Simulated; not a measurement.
# Ag-Zn stack of (100) layers: phonons along a line and the smearing

Aim: see how the phonons of Ag-Zn stack of (100) layers along the first symmetry line respond to the electronic smearing. The first relaxation steps of the session are not shown, so no cell shown is the starting entry, unless a step says so.

Program: an electronic-structure code. Level of theory: DFT PBEsol, scalar-relativistic, plane waves, PAW. Results are calculated unless marked as measured.

This is a report of a sequence of runs, with most program output left out.

### 1. The cell after earlier relaxation steps

The cell holds 2 atoms: 1 Ag and 1 Zn. Its edges and angles: a = 2.683 Å, b = 2.683 Å, c = 27.726 Å, α = 90.0°, β = 90.0°, γ = 90.0°. Vacuum lies along c.

### 2. Relaxing tightly for phonons

Phonons are second derivatives about the minimum, so the remaining forces must be small: the thresholds are tightened. Earlier relaxation steps are not shown.

input.yaml

```yaml
crystal:
  lattice:
    - [2.6831785924, 0.0, 0.0]
    - [0.0, 2.6831785924, 0.0]
    - [0.0, 0.0, 27.7257976725]
  atoms:
    - { symbol: Ag, position: [0.0, 0.0, 0.1974351121] }
    - { symbol: Zn, position: [0.5, 0.5, 0.2701041866] }
  periodic: [true, true, false]
kpoints:
  mp_grid: { grid: [12, 12, 1] }
hamiltonian:
  xc: pbesol
scf:
  occupations: { method: methfessel_paxton, width: 0.2 }
output:
  forces: true
  stress: true
  eigenvalues: true
  write_density: true
  write_potential: true
  elf: true
  volumetric_format: npy
relax:
  adjacent_minimum: "off"
  f_tol: 0.001
  max_steps: 60
  cell: { stress_2d_tol: 0.002 }
```

Launch:

```console
> dft run input.yaml --threads 4 --pin off --max-ram 8192MiB --backend cpu --events-out ev --progress --plain --runs-dir out
```

Run time: 29 s. Hardware: 4 threads of Arm Neoverse V2, shared host; peak memory 0.52 GiB; 1.8 min of CPU time.

Relaxation path:

| step | energy less that of the first step (eV) | largest force component (eV/Å) | volume (Å³) |
| --- | --- | --- | --- |
| 1 | 0.0000 | 0.0490 | 199.61 |
| 2 | -0.0008 | 0.0211 | 199.00 |
| 3 | -0.0013 | 0.0061 | 197.60 |
| 4 | -0.0013 | 0.0021 | 197.87 |
| 5 | -0.0013 | 0.0000 | 197.84 |
| 6 | -0.0012 | 0.0000 | 197.84 |

The log counts 1 steps on a newly chosen plane-wave basis, not all of them marked here; energy and pressure can jump at such steps.

```
cell as run  before  after  change
      a (Å)   2.683  2.671  -0.4 %
      b (Å)   2.683  2.671  -0.4 %
```

The atoms that moved most (Å, along periodic axes as changes of fractional coordinates times the final cell, across vacuum about the mean position):

| atom | dx | dy | dz | length |
| --- | --- | --- | --- | --- |
| Ag1 | 0.000 | 0.000 | -0.017 | 0.017 |
| Zn2 | 0.000 | 0.000 | 0.017 | 0.017 |

The relaxed structure:

```xyz
2
Lattice="2.6713 0.0000 0.0000 0.0000 2.6713 0.0000 0.0000 0.0000 27.7258" Properties=species:S:1:pos:R:3
Ag    0.0000    0.0000    5.4568
Zn    1.3356    1.3356    7.5061
```

Numbers from this step:

| Quantity | Value |
| --- | --- |
| metallic on mesh | yes |
| gap on the k-mesh | 0 eV |

ELF in the ca plane at fractional y = 0.000, with atoms of Ag within 0.2 Å of it. It is the smooth field of the valence electrons, not physical close to the nuclei.

Ten even steps from '0' (0.00) to '9' (0.83), each cell a mean:
```
00000000001235897422233321000000000000000000
00000000001224565322334321000000000000000000
00000000001122333223344432100000000000000000
00000000001122222223344432100000000000000000
00000000001122222223344432100000000000000000
00000000001123454222334331000000000000000000
00000000001235776422333321000000000000000000
00000000001236897522233221000000000000000000
```
Columns run along c (16.0 Å, from fractional 0.00 to 0.58 of the cell), rows up along a (2.7 Å). Atoms in or near the plane, at fractional coordinates: Ag at (0.20, 0.00).

Valence density in the ca plane at fractional y = 0.000, with atoms of Ag within 0.2 Å of it. It is the smooth field of the valence electrons, not physical close to the nuclei.

Ten steps, logarithmic in the rise over the least value, from '0' (0 e/Å³) to '9' (19 e/Å³), each cell a mean:
```
00000000000026898521100000000000000000000000
00000000000024676311110000000000000000000000
00000000000012343211111000000000000000000000
00000000000001222111111000000000000000000000
00000000000011222111111000000000000000000000
00000000000013565211111000000000000000000000
00000000000025887421110000000000000000000000
00000000000137998521100000000000000000000000
```
Columns run along c (16.0 Å, from fractional 0.00 to 0.58 of the cell), rows up along a (2.7 Å). Atoms in or near the plane, at fractional coordinates: Ag at (0.20, 0.00).

Electrostatic potential energy in the ca plane at fractional y = 0.000, with atoms of Ag within 0.2 Å of it. With pseudopotentials it is smooth inside the atoms' cores, unlike the true potential.

Ten even steps from '0' (-35 eV) to '9' (0 eV), each cell a mean:
```
99999999999961000379999999999999999999999999
99999999999974101589999999999999999999999999
99999999999997546888889999999999999999999999
99999999999998888898888999999999999999999999
99999999999998767888888999999999999999999999
99999999999985213688899999999999999999999999
99999999999972000489999999999999999999999999
99999999999961000279999999999999999999999999
```
Columns run along c (16.0 Å, from fractional 0.00 to 0.58 of the cell; values clipped at the 3rd and 97th percentile), rows up along a (2.7 Å). Atoms in or near the plane, at fractional coordinates: Ag at (0.20, 0.00).

### 3. Wavevectors along a line: Fermi–Dirac smearing of 0.1 eV

The smearing blurs the Fermi surface that screens the phonons; a Fermi–Dirac width is an electronic temperature.

input.yaml

```yaml
crystal:
  lattice:
    - [2.6712684085, 0.0, 0.0]
    - [0.0, 2.6712684085, 0.0]
    - [0.0, 0.0, 27.7257976725]
  atoms:
    - { symbol: Ag, position: [0.0, 0.0, 0.1968120886] }
    - { symbol: Zn, position: [0.5, 0.5, 0.2707272101] }
  periodic: [true, true, false]
kpoints:
  mp_grid: { grid: [20, 20, 1] }
hamiltonian:
  xc: pbesol
scf:
  occupations: { method: fermi_dirac, width: 0.1 }
output:
  eigenvalues: true
phonons:
  method: dfpt
  qpoints: [[0, 0, 0], [0.0, 0.25, 0.0], [0.0, 0.5, 0.0]]
```

It took 3.5 min on 4 threads; peak memory 2 GiB; 14 min of CPU time.

Each wavevector solved by linear response. The frequency by |q| along the line:

```
|q| along the line (Å⁻¹)  mode 1 (cm⁻¹)  mode 2 (cm⁻¹)  mode 3 (cm⁻¹)  mode 4 (cm⁻¹)  mode 5 (cm⁻¹)  mode 6 (cm⁻¹)
                   0.000              0              0              0             75             75            122
                   0.588          -23.2           30.2           62.3           83.8            129            154
                   1.176          -27.3           28.3           36.8           85.5            169            206
```

### 4. Phonons along a line: Fermi–Dirac smearing of 0.25 eV

Changes to input.yaml since step 3:

```diff
@@ -14,3 +14,3 @@
 scf:
-  occupations: { method: fermi_dirac, width: 0.1 }
+  occupations: { method: fermi_dirac, width: 0.25 }
 output:
```

Wider smearing eases the sum over k-points of a metal but moves the result away from its zero-temperature value.

It took 3.9 min on 4 threads; peak memory 2.1 GiB.

Each wavevector solved by linear response. Frequency against |q| along the line:

```
|q| along the line (Å⁻¹)  mode 1 (cm⁻¹)  mode 2 (cm⁻¹)  mode 3 (cm⁻¹)  mode 4 (cm⁻¹)  mode 5 (cm⁻¹)  mode 6 (cm⁻¹)
                   0.000              0              0              0           74.7           74.7            122
                   0.588          -24.4           29.9           61.7           83.2            129            154
                   1.176          -28.5           33.1           39.4           85.6            169            206
```

Against step 3 (now smearing width 0.25 eV), the free energy moves by -30.1 meV an atom.

### 5. Wavevectors along a line: Fermi–Dirac smearing of 0.04 eV

Each wavevector is solved by itself, so no interpolation smooths a dip of the branch.

Changes to input.yaml since step 4:

```diff
@@ -14,3 +14,3 @@
 scf:
-  occupations: { method: fermi_dirac, width: 0.25 }
+  occupations: { method: fermi_dirac, width: 0.04 }
 output:
```

Narrower smearing comes nearer the zero-temperature value but asks more of the mesh.

Elapsed: 3.4 min, on 4 threads; peak memory 2 GiB.

Each wavevector solved by linear response. The frequency by |q| along the line:

```
|q| along the line (Å⁻¹)  mode 1 (cm⁻¹)  mode 2 (cm⁻¹)  mode 3 (cm⁻¹)  mode 4 (cm⁻¹)  mode 5 (cm⁻¹)  mode 6 (cm⁻¹)
                   0.000              0              0              0           75.3           75.3            122
                   0.588          -22.8           30.5           62.6           85.1            128            154
                   1.176          -26.8           25.2           35.7           85.1            170            206
```

Against step 3 (now smearing width 0.04 eV), the free energy moves by +5.2 meV an atom.

### 6. Wavevectors along a line: Methfessel–Paxton smearing of 0.2 eV

The smearing blurs the Fermi surface that screens the phonons; a Methfessel–Paxton width blurs it less than a thermal one.

Changes to input.yaml since step 5:

```diff
@@ -14,3 +14,3 @@
 scf:
-  occupations: { method: fermi_dirac, width: 0.04 }
+  occupations: { method: methfessel_paxton, width: 0.2 }
 output:
```

Wall time 3.5 min (4 threads); peak memory 2 GiB; 14 min of CPU time.

Each wavevector solved by linear response. The frequency by |q| along the line:

```
|q| along the line (Å⁻¹)  mode 1 (cm⁻¹)  mode 2 (cm⁻¹)  mode 3 (cm⁻¹)  mode 4 (cm⁻¹)  mode 5 (cm⁻¹)  mode 6 (cm⁻¹)
                   0.000              0              0              0           75.2           75.2            121
                   0.588          -22.7           30.0           62.6           84.3            128            154
                   1.176          -26.7           24.1           35.4           84.7            170            206
```

Against step 3 (now occupations Methfessel-Paxton and smearing width 0.2 eV), the free energy moves by +6.2 meV an atom.

### 7. The lowest branch at each setting

Lowest frequency against |q| along the line:

| \|q\| along the line (Å⁻¹) | fermi dirac 0.1 eV, k 20x20x1 (cm⁻¹) | fermi dirac 0.25 eV, k 20x20x1 (cm⁻¹) | fermi dirac 0.04 eV, k 20x20x1 (cm⁻¹) | methfessel paxton 0.2 eV, k 20x20x1 (cm⁻¹) |
| --- | --- | --- | --- | --- |
| 0.000 | 0 | 0 | 0 | 0 |
| 0.588 | -23.2 | -24.4 | -22.8 | -22.7 |
| 1.176 | -27.3 | -28.5 | -26.8 | -26.7 |

### 8. Summary of results

```json
{
  "phonon run of the rows without a label of their own": "PBEsol, k 20×20×1",
  "lowest branch at the last solved point, Fermi–Dirac 0.1 eV": "-27.3 cm⁻¹ at |q| = 1.18 Å⁻¹",
  "lowest branch at the last solved point, Fermi–Dirac 0.25 eV": "-28.5 cm⁻¹ at |q| = 1.18 Å⁻¹",
  "lowest branch at the last solved point, Fermi–Dirac 0.04 eV": "-26.8 cm⁻¹ at |q| = 1.18 Å⁻¹",
  "lowest branch at the last solved point, Methfessel–Paxton 0.2 eV": "-26.7 cm⁻¹ at |q| = 1.18 Å⁻¹"
}
```

What this shows: No branch softens by more than 4 % of the top frequency as the smearing narrows, so no anomaly that hangs on the smearing shows at these points. The line holds 3 wavevectors, so a narrow dip between them would be missed. Between Fermi–Dirac 0.25 eV and Fermi–Dirac 0.04 eV the largest change, with modes counted by rank of frequency, is in mode 2 at |q| = 1.18 Å⁻¹, from 33.1 to 25.2 cm⁻¹. Where branches cross, a count by rank can hide a softening. At the narrowest width the k mesh may not resolve the Fermi surface, so part of the change can be mesh noise. The structure was built by hand as an ordered model, and its stability against other phases was not tested.

[Logs are printed without paths, hosts, clocks, repeated set-up lines and the standing remarks that a program may print on its own settings, such as how far it seeks lower states.]

[Hosts, paths, dates, database ids (printed as entryN), source tags and the programs' standing remarks are cut or masked in the printed files.]
